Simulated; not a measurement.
# ZnPd in the L11 ordering: electron–phonon coupling and resistivity, part 2 of 4

Each step names its level of theory.

So far. Step 2 (Rough relaxation): The largest force is now zero by symmetry and the largest stress component 0.058 GPa. Step 3 (Relaxation): The largest force is now zero by symmetry and the largest stress component 0.0070 GPa. The relaxed cell has a = 2.864, c = 11.972 Å (conventional setting).

The structure was built from a prototype and need not be the compound's stable phase.

## Step 4: Tight relaxation

Level of this step: DFT PBEsol, scalar-relativistic, plane waves, PAW.

No force is left; the cell is relaxed once more with another smearing and tight thresholds.

Contents of input.yaml:

```yaml
crystal:
  lattice:
    - [3.6539443638, 1.6290658828, 1.6290658828]
    - [1.6290658828, 3.6539443638, 1.6290658828]
    - [1.6290658828, 1.6290658828, 3.6539443638]
  atoms:
    - { symbol: Pd, position: [0.0, 0.0, 0.0] }
    - { symbol: Zn, position: [0.5, 0.5, 0.5] }
kpoints:
  mp_grid: { grid: [12, 12, 12] }
hamiltonian:
  xc: pbesol
scf:
  occupations: { method: methfessel_paxton, width: 0.2 }
output:
  forces: true
  stress: true
  eigenvalues: true
  write_density: true
  write_potential: true
  elf: true
  volumetric_format: npy
relax:
  adjacent_minimum: "off"
  f_tol: 0.001
  max_steps: 60
  cell: { stress_tol: 0.01 }
```

Started as:

```bash
> dft run input.yaml --threads 4 --pin off --max-ram 8192MiB --backend cpu --events-out ev --progress --plain --runs-dir out
```

Numbers of over 12 decimals in the logs are rounded to 6 here.

Log:

```text
[the first part of the log is left out]
  E_xc         = -304.898996
  E_vxc        = -265.667324  (∫ρ·V_xc dr)
  E_paw        = -5473.609278  (= ΣΔE_a)
  E_vpaw       = -722.135326  (= ΣTr[D̂ρ^β])
  E_aug_tail   = -0.000143  (compensation charges beyond the density's cutoff)
  E_ewald      = -3930.530361
  E_core_change = 1.099879  (= ΣΔE_core)
  E_smearing   = -0.002262  (= −TS)
  E_closure    = 0.000000  (closes the sum)
  Σ components = -10188.401695   (vs F -10188.401695, Δ=0.00e0)
[...]
--- Stress (GPa, compression-positive) ---
       -0.008443       0.001194       0.001194
        0.001194      -0.008443       0.001194
        0.001194       0.001194      -0.008443
  P = ⅓ Tr σ = -0.0084 GPa (-0.084 kbar)
--- Band table (eV; the first three rows and the last of 189) ---
[...]
--- Relaxed structure (4 steps of the walk, 4 accepted, 1 SCFs on fresh bases) ---
[...]
cell:  # Å, volume = 28.3474 Å³
    - [3.652943, 1.627088, 1.627088]
    - [1.627088, 3.652943, 1.627088]
    - [1.627088, 1.627088, 3.652943]
  atoms:
    - { symbol: Pd, position: [0, 0, 0] }
    - { symbol: Zn, position: [0.500000, 0.500000, 0.500000] }
```

It took 7.7 s on 4 threads of Arm Neoverse V2, shared host; peak memory 0.41 GiB.

The steps of the relaxation:

| step | energy less that of the first step (eV) | largest force component (eV/Å) | pressure (GPa) | volume (Å³) |
| --- | --- | --- | --- | --- |
| 1 | 0.0000 | 0.0000 | 0.00 | 28.34 |
| 2 | 0.0000 | 0.0000 | -0.01 | 28.34 |
| 3 | 0.0000 | 0.0000 | 0.04 | 28.34 |
| 4 | 0.0000 | 0.0000 | -0.01 | 28.35 |
| 5 | 0.0000 | 0.0000 | -0.01 | 28.35 |

The log counts 1 steps on a newly chosen plane-wave basis, not all of them marked here; energy and pressure can jump at such steps.

| conventional cell, symmetrised | before | after | change |
| --- | --- | --- | --- |
| a (Å) | 2.864 | 2.865 | +0.0 % |
| b (Å) | 2.864 | 2.865 | +0.0 % |
| c (Å) | 11.972 | 11.963 | -0.1 % |
| volume (Å³/atom) | 14.17 | 14.17 | +0.0 % |

Final coordinates:

```cif
data_structure
_symmetry_space_group_name_H-M 'P 1'
_symmetry_Int_Tables_number 1
_cell_length_a 4.3173
_cell_length_b 4.3173
_cell_length_c 4.3173
_cell_angle_alpha 38.757
_cell_angle_beta 38.757
_cell_angle_gamma 38.757
_cell_volume 28.35
loop_
_atom_site_label
_atom_site_type_symbol
_atom_site_fract_x
_atom_site_fract_y
_atom_site_fract_z
_atom_site_occupancy
Pd1 Pd 0.00000 0.00000 0.00000 1
Zn2 Zn 0.50000 0.50000 0.50000 1
```

Numbers from this step:

| Item | Value |
| --- | --- |
| pressure | -0.008443 GPa |

ELF in the ac plane of the conventional cell at fractional y = 0.000, with atoms of Pd and Zn within 0.2 Å of it. It is the smooth field of the valence electrons, not physical close to the nuclei.

Values, 24 rows by 14 columns, each cell a mean:
```
0.42 0.46 0.50 0.46 0.35 0.25 0.21 0.22 0.21 0.26 0.38 0.49 0.50 0.45
0.40 0.38 0.35 0.29 0.25 0.23 0.24 0.24 0.24 0.23 0.25 0.31 0.36 0.39
0.25 0.25 0.24 0.24 0.22 0.21 0.20 0.20 0.21 0.21 0.22 0.24 0.25 0.25
0.24 0.24 0.23 0.20 0.19 0.19 0.19 0.18 0.19 0.19 0.20 0.21 0.23 0.24
0.21 0.22 0.21 0.20 0.19 0.20 0.20 0.20 0.20 0.20 0.20 0.20 0.21 0.21
0.20 0.20 0.21 0.22 0.23 0.22 0.22 0.22 0.22 0.22 0.22 0.22 0.21 0.20
0.19 0.19 0.20 0.21 0.23 0.25 0.26 0.27 0.26 0.24 0.22 0.20 0.20 0.19
0.21 0.21 0.20 0.22 0.27 0.32 0.36 0.38 0.35 0.31 0.24 0.20 0.20 0.21
0.25 0.24 0.23 0.22 0.25 0.30 0.35 0.36 0.34 0.29 0.23 0.22 0.23 0.25
0.25 0.25 0.24 0.24 0.23 0.23 0.24 0.24 0.23 0.23 0.23 0.24 0.24 0.25
0.12 0.13 0.16 0.20 0.21 0.22 0.23 0.24 0.23 0.22 0.21 0.19 0.15 0.13
0.01 0.01 0.04 0.12 0.18 0.20 0.21 0.23 0.21 0.19 0.17 0.10 0.04 0.01
0.02 0.04 0.07 0.14 0.19 0.20 0.22 0.23 0.22 0.20 0.19 0.13 0.06 0.03
0.17 0.18 0.20 0.21 0.22 0.23 0.23 0.23 0.23 0.23 0.22 0.21 0.20 0.18
0.27 0.26 0.25 0.23 0.23 0.24 0.26 0.27 0.26 0.24 0.23 0.24 0.25 0.26
0.24 0.23 0.21 0.21 0.26 0.32 0.37 0.39 0.37 0.31 0.25 0.21 0.21 0.23
0.20 0.20 0.20 0.20 0.24 0.29 0.33 0.34 0.33 0.29 0.24 0.21 0.20 0.20
0.19 0.20 0.20 0.21 0.22 0.23 0.24 0.24 0.24 0.23 0.22 0.21 0.20 0.19
0.20 0.21 0.21 0.22 0.22 0.21 0.21 0.21 0.21 0.21 0.22 0.22 0.21 0.20
0.22 0.22 0.21 0.20 0.19 0.19 0.19 0.19 0.19 0.19 0.19 0.20 0.22 0.22
0.25 0.25 0.24 0.22 0.20 0.19 0.19 0.19 0.19 0.20 0.20 0.22 0.24 0.25
0.27 0.26 0.25 0.24 0.23 0.22 0.22 0.22 0.22 0.22 0.23 0.24 0.26 0.26
0.46 0.46 0.43 0.35 0.27 0.23 0.23 0.23 0.23 0.23 0.29 0.37 0.43 0.46
0.33 0.41 0.50 0.49 0.38 0.26 0.21 0.21 0.21 0.27 0.41 0.50 0.48 0.39
```
Columns run along a (2.9 Å), rows up along c (12.0 Å), edges of the conventional cell, whose origin can differ from the input's. Atoms in or near the plane, at fractional coordinates: Pd at (0.00, 0.00), Zn at (0.00, 0.50).

Electrostatic potential energy in the ac plane of the conventional cell at fractional y = 0.000, with atoms of Pd and Zn within 0.2 Å of it. With pseudopotentials it is smooth inside the atoms' cores, unlike the true potential.

Ten even steps from '0' (-33 eV) to '9' (19 eV), each cell a mean:
```
00036899985200
45678999998765
99999988899999
99998766678999
99998877789999
99999998999999
99999888889999
99998655678999
99998766678999
99999999999999
44578999998654
00246899985310
11247899986421
66789999999876
99999888889999
99998655678999
99998766678999
99999988899999
99999988899999
99998766678999
99998877788999
88999999999998
22468999997542
00025899984100
```
Columns run along a (2.9 Å; values clipped at the 3rd and 97th percentile), rows up along c (12.0 Å), edges of the conventional cell, whose origin can differ from the input's. Atoms in or near the plane, at fractional coordinates: Pd at (0.00, 0.00), Zn at (0.00, 0.50).

Valence density in the ac plane of the conventional cell at fractional y = 0.000, with atoms of Pd and Zn within 0.2 Å of it. It is the smooth field of the valence electrons, not physical close to the nuclei.

Values in e/Å³, 24 rows by 14 columns, each cell a mean:
```
11 10  7  3  1  0  0  0  0  1  1  4  8 10
 2  2  1  1  0  0  0  0  0  0  0  1  1  2
 0  0  0  0  0  0  0  0  0  0  0  0  0  0
 0  0  0  0  0  0  1  1  0  0  0  0  0  0
 0  0  0  0  0  0  0  0  0  0  0  0  0  0
 0  0  0  0  0  0  0  0  0  0  0  0  0  0
 0  0  0  0  0  0  1  1  1  0  0  0  0  0
 0  0  0  0  1  1  1  1  1  1  1  0  0  0
 0  0  0  0  1  1  1  1  1  1  0  0  0  0
 0  0  0  0  0  0  0  0  0  0  0  0  0  0
 2  2  1  1  0  0  0  0  0  0  0  1  1  2
29 18  6  2  1  0  0  0  0  0  1  2  8 21
16 10  4  1  0  0  0  0  0  0  1  2  5 12
 1  1  1  0  0  0  0  0  0  0  0  0  1  1
 0  0  0  0  0  0  1  1  0  0  0  0  0  0
 0  0  0  0  1  1  1  1  1  1  1  0  0  0
 0  0  0  0  1  1  1  1  1  1  0  0  0  0
 0  0  0  0  0  0  0  0  0  0  0  0  0  0
 0  0  0  0  0  0  0  0  0  0  0  0  0  0
 0  0  0  0  0  0  1  1  0  0  0  0  0  0
 0  0  0  0  0  0  0  0  0  0  0  0  0  0
 0  0  0  0  0  0  0  0  0  0  0  0  0  0
 5  4  3  1  1  0  0  0  0  0  1  1  3  4
13 12  9  4  1  1  0  0  0  1  2  5  9 12
```
Columns run along a (2.9 Å), rows up along c (12.0 Å), edges of the conventional cell, whose origin can differ from the input's. Atoms in or near the plane, at fractional coordinates: Pd at (0.00, 0.00), Zn at (0.00, 0.50).

The largest force is now zero by symmetry and the largest stress component 0.0084 GPa, small enough for phonons.

## Step 5: Phonons by linear response: q 2×2×2, k 6×6×6

Couplings are defined for a stable lattice alone, so phonons come first.

Contents of input.yaml:

```yaml
crystal:
  lattice:
    - [3.6529433101, 1.6270879076, 1.6270879076]
    - [1.6270879076, 3.6529433101, 1.6270879076]
    - [1.6270879076, 1.6270879076, 3.6529433101]
  atoms:
    - { symbol: Pd, position: [0.0, 0.0, 0.0] }
    - { symbol: Zn, position: [0.5, 0.5, 0.5] }
kpoints:
  mp_grid: { grid: [6, 6, 6] }
hamiltonian:
  xc: pbesol
scf:
  occupations: { method: methfessel_paxton, width: 0.2 }
output:
  eigenvalues: true
phonons:
  method: dfpt
  qmesh: [2, 2, 2]
  temperatures: { t_max: 1000, t_step: 50 }
  qpath:
    path:
      - [[0.0, 0.0, 0.0], [0.5, 0.5, 0.5], [0.80465844, 0.19534156, 0.5]]
      - [[0.5, -0.19534156, 0.19534156], [0.5, 0.0, 0.0], [0.0, 0.0, 0.0], [0.34767078, -0.34767078, 0.0]]
      - [[0.65232922, 0.0, 0.34767078], [0.5, 0.0, 0.5], [0.0, 0.0, 0.0]]
    npoints: 10
```

Log:

```text
[...]
Crystal: 2 atoms, lattice volume = 28.347 Å³
Basis set: ecut = 420 eV, 553 PW (Γ), exchange–correlation on 60×60×60 points (8 copies of the dense FFT grid, shifted against one another)
Bands: 19, of which v1, the nominal top of the filled ones, is band 15 counted from 1 (14 counted from 0)
Symmetry: 12 space group operations
k-points: 32 of 216
[...]
SCF iter   1: F=—  HF=-10188.381734 eV  |F-HF|=—  |Δ(HF+E_count)|=         —  Δρ=1.14e-2  dr2=4.44e-2  ethr=1.77e-3  ⟨swp⟩=4.9  Hψ=2777  notcnv=0
[...]
SCF iter  11: F=-10188.372704 eV  HF=-10188.372704 eV  |F-HF|=0.00e0  |Δ(HF+E_count)|=    0.00e0  S|Δr|=    0.00e0  Δρ=7.91e-8  dr2=1.88e-12  ethr=1.00e-12  ⟨swp⟩=5.2  Hψ=2435  notcnv=0
SCF 1 converged in 11 iterations: F = -10188.372704 eV  dr2 = 1.88e-12
[...]
SCF iter   1: F=—  HF=-10188.372704 eV  |F-HF|=—  |Δ(HF+E_count)|=         —  Δρ=4.91e-7  dr2=7.11e-11  ethr=1.63e-8  ⟨swp⟩=2.9  Hψ=4349  notcnv=0
eigensolver tolerance schedule: the retry pair's looser diagonalisation over-reported the residual by 68835.05 of it (diagonalisation noise at 0.57 of the residual, at the tolerance the schedule requests for it); recorded, not acted on — ethr = c·dr2/N_el stays at c = 1.0e-1
[...]
SCF iter   2: F=—  HF=-10188.372704 eV  |F-HF|=—  |Δ(HF+E_count)|=   6.81e-8  S|Δr|=    0.00e0  Δρ=5.72e-7  dr2=1.03e-10  ethr=1.00e-12  ⟨swp⟩=3.0  Hψ=1423  notcnv=0
[...]
SCF iter   5: F=-10188.372704 eV  HF=-10188.372704 eV  |F-HF|=1.82e-12  |Δ(HF+E_count)|=  3.64e-12  S|Δr|=    0.00e0  Δρ=1.23e-7  dr2=4.73e-12  ethr=1.00e-12  ⟨swp⟩=2.0  Hψ=1111  notcnv=0
SCF 2 converged in 5 iterations: F = -10188.372704 eV  dr2 = 4.73e-12
phonons: the bands overlap, so this run is a metal and interpolates without the dipole-dipole term. If the crystal is really an insulator or semiconductor, its LO-TO splitting is missing
NSCF: frozen V_eff on 32 k-points
[...]
DFPT response loops at q = (0, 0, 0) (fractional): preconditioner auto → Kerker (q_TF=auto, 2.754 Å⁻¹) (partly filled bands, converged f_vac=0.000); β = 1.00, the filter's whole step (`scf.mixing.beta` (0.50) is not read by the response loops under this deck's `scf.mixing.preconditioner`; to damp them name `kerker` or `kerker_dos`, under which they read `scf.mixing.beta`, and type it under 1.00, their step now; both keys bind the ground state too); Broyden in place of MSR1
[...]
SCF converged after 11 iterations
Stability not checked: this state was not tested for a lower state beside it, because cold or Methfessel-Paxton smearing, or corrected tetrahedra, fill the levels in a way that the test cannot read (fill_not_monotonic; see scf.lower_state_search)
Free energy (F): -10188.372704 eV
[...]
Internal energy: -10188.367967 eV  (E = F + TS)
E sigma→0 (E₀):  -10188.371520 eV
Entropy (-TS):   -0.004737 eV (-2.369 meV/atom)
Fermi energy:    16.103236 eV
[...]
--- Band table (eV; the first three rows and the last of 32) ---
  k-point 0: bands = [... 11 lower, 13.4920, 13.4920, 14.6066, 14.6066, 16.5090, 22.2780, 30.8093, 30.8093]
  k-point 1: bands = [... 11 lower, 13.1697, 13.4589, 13.9315, 14.3971, 18.1983, 22.7483, 26.5731, 29.7194]
  k-point 2: bands = [... 11 lower, 12.5661, 13.8435, 13.9639, 14.9542, 19.9061, 21.2866, 25.0214, 27.4633]
  k-point 31: bands = [... 11 lower, 12.9944, 13.2893, 13.2893, 14.3767, 14.3767, 29.8940, 32.0684, 32.5305]
--- Phonons (Γ-DFPT): 2 representative perturbations + reference (Σ response iterations 7) ---
  ASR residual: 6.095e-5 → 0.000e0 eV/Å²; symmetrization residual: 2.737e-6 eV/Å²
  ASR residual per site (eV/Å²): 6.10e-5 5.22e-6
  Γ frequencies (cm⁻¹): 0.00 0.00 0.00 135.91 135.91 247.47
--- Phonons (arbitrary-q DFPT): 4 irreducible q on the 2×2×2 mesh ---
  q = [0.0000, 0.0000, 0.0000] (star 1, of the zone-centre solve; hermiticity 1.12e-6, symmetrization 2.01e-12): -0.00 -0.00 -0.00 135.91 135.91 247.47
  q = [0.0000, 0.0000, -0.5000] (star 3, 4 solved perturbations in 360 linear systems a pass and spin channel, the states on 112 of 216 k-point pairs; hermiticity 2.77e-7, symmetrization 6.09e-13): 110.54 125.88 135.27 174.93 188.39 201.12
[...]
q = [-0.5000, -0.5000, -0.5000] (star 1, 2 solved perturbations on 68 of 216 k-point pairs; hermiticity 6.93e-13, symmetrization 2.81e-12): 82.08 82.08 114.11 114.11 145.13 213.92
  sum rule: each row above includes the acoustic sum rule's correction from the zone centre's row sums; it moved no ω² by more than (0.42 cm⁻¹)²
  mesh force constants: q→R imaginary residual 2.67e-17; ASR residual 6.095e-5 → 0.000e0 eV/Å²; symmetrization residual 5.995e-15 eV/Å²
  interpolated dispersion: 73 rows × 6 modes
  density of states and harmonic sums: on the 26×26×26 q-mesh, interpolated from the force constants of a 2×2×2 supercell (no non-analytic term)
  largest difference from the sums on the solved wave vectors: F 6.67e-2 eV, S 9.90e-5 and C_V 3.23e-5 eV/K
  zero-point energy: 0.052425 eV/cell   skipped modes (ω ≤ 0): 3   left out of the sums: 2.84e-5 of the cell's modes: C_V's classical limit lies that fraction below 3 k_B per atom; for a crystal, a wire or a layer, F and S can be off by more, and a phonons.interpolated_qmesh denser along its periods is the remedy for the sampling
```

Wall time 20 s (4 threads); peak memory 0.57 GiB; 76 s of CPU time.

The column dr2 measures how far the density is from self-consistency, as an energy; F and HF (Harris–Foulkes) agree once it is small.

This step gave:

```
zero point energy                                                              : 0.05243 eV/cell
share of imaginary modes in the plain interpolation between solved wavevectors : 0
highest frequency, solved or plainly interpolated                              : 247.5 cm⁻¹
Debye temperature (second moment)                                              : 281 K
```

Solved on the 2×2×2 mesh alone; all other wavevectors are interpolated. Phonon branches along the path, in cm⁻¹:

| point | branch 1 | branch 2 | branch 3 | branch 4 | branch 5 | branch 6 |
| --- | --- | --- | --- | --- | --- | --- |
| Γ | 0 | 0 | 0 | 136 | 136 | 248 |
| halfway | 52 | 52 | 94 | 128 | 128 | 235 |
| T | 82 | 82 | 114 | 114 | 145 | 214 |
| halfway | 68 | 96 | 114 | 139 | 183 | 220 |
| H2 | 80 | 115 | 146 | 156 | 195 | 223 |
| jump to H0 | 80 | 115 | 146 | 156 | 195 | 223 |
| halfway | 100 | 116 | 159 | 169 | 183 | 208 |
| L | 110 | 126 | 135 | 175 | 188 | 201 |
| halfway | 72 | 84 | 122 | 135 | 165 | 230 |
| Γ | 0 | 0 | 0 | 136 | 136 | 248 |
| halfway | 50 | 106 | 141 | 145 | 164 | 227 |
| S0 | 84 | 126 | 127 | 173 | 189 | 221 |
| jump to S2 | 84 | 126 | 127 | 173 | 189 | 221 |
| halfway | 74 | 77 | 123 | 160 | 204 | 232 |
| F | 37 | 65 | 124 | 152 | 208 | 237 |
| halfway | 34 | 56 | 141 | 146 | 155 | 233 |
| Γ | 0 | 0 | 0 | 136 | 136 | 248 |

The phonon branches as a text plot (rows in cm⁻¹; labels by their first letter):

```
    242 |***                        *******            *      ***
    232 |   *                     **       ***      *** ******
    222 |    *    ********                    ** ***
    211 |     ****        **    **              *     ***
    201 |             **    ****                   ***   *
    191 |           **  **  ****                  *       *
    180 |          *      **    **              **         *
    170 |        **       ******* *           *** **
    160 |       *       ****     * *       ******   **      *
    150 |     **     ****   *       *     * ***       *******
    139 |*   *     **  *     **   ************   *        *******
    129 | ***    **   *       ****             ****   ****   *
    119 |    ****  ***  ******    *        *  *    ***
    108 |   *  ****  ***    **** *          **     *
     98 |          **     **    ** *      *                   *
     88 |      ****     **        *        *      * *
     77 |  * *****    **            *           ** **
     67 |         ****            **     **    *     ******    *
     57 | * *                      * *        *            **
     46 |  *                        *    *  **               *
     36 | *                          *  *  *          ******* * *
     26 |                            ** * *                  ***
     15 |*                            *  *                     **
      5 |                              **                       *
         Γ    T        H|H    L        Γ         S|S   F        Γ
```

Lowest modes at the softest wavevector of the mesh. Modes at q = (0.500, 0.000, 0.500), with each element's share of the kinetic energy:

| mode | frequency (cm⁻¹) | Pd % | Zn % |
| --- | --- | --- | --- |
| 1 | 36.7 | 61 | 39 |
| 2 | 65.3 | 59 | 41 |
| 3 | 124.3 | 50 | 50 |
| 4 | 152.5 | 39 | 61 |
| 5 | 208.3 | 44 | 56 |
| 6 | 237.3 | 47 | 53 |

Displacements in mode 1 (36.7 cm⁻¹), the largest set to 1, in the home cell:
```
Pd1 -0.97  0.00  0.97
Zn2  1.00  0.00 -1.00
```

Displacements in mode 4 (152.5 cm⁻¹), the largest set to 1, in the home cell:
```
Pd1 -0.63  0.00  0.63
Zn2 -1.00  0.00  1.00
```

Among the solved wavevectors the lowest mode, translations apart, is 36.7 cm⁻¹, so these are real on this k mesh.

(Continued in part 3 of 4.)

[Logs are printed without paths, hosts, clocks, repeated set-up lines and the standing remarks that a program may print on its own settings, such as how far it seeks lower states.]

[Hosts, paths, dates, database ids (printed as entryN), source tags and the programs' standing remarks are cut or masked in the printed files.]
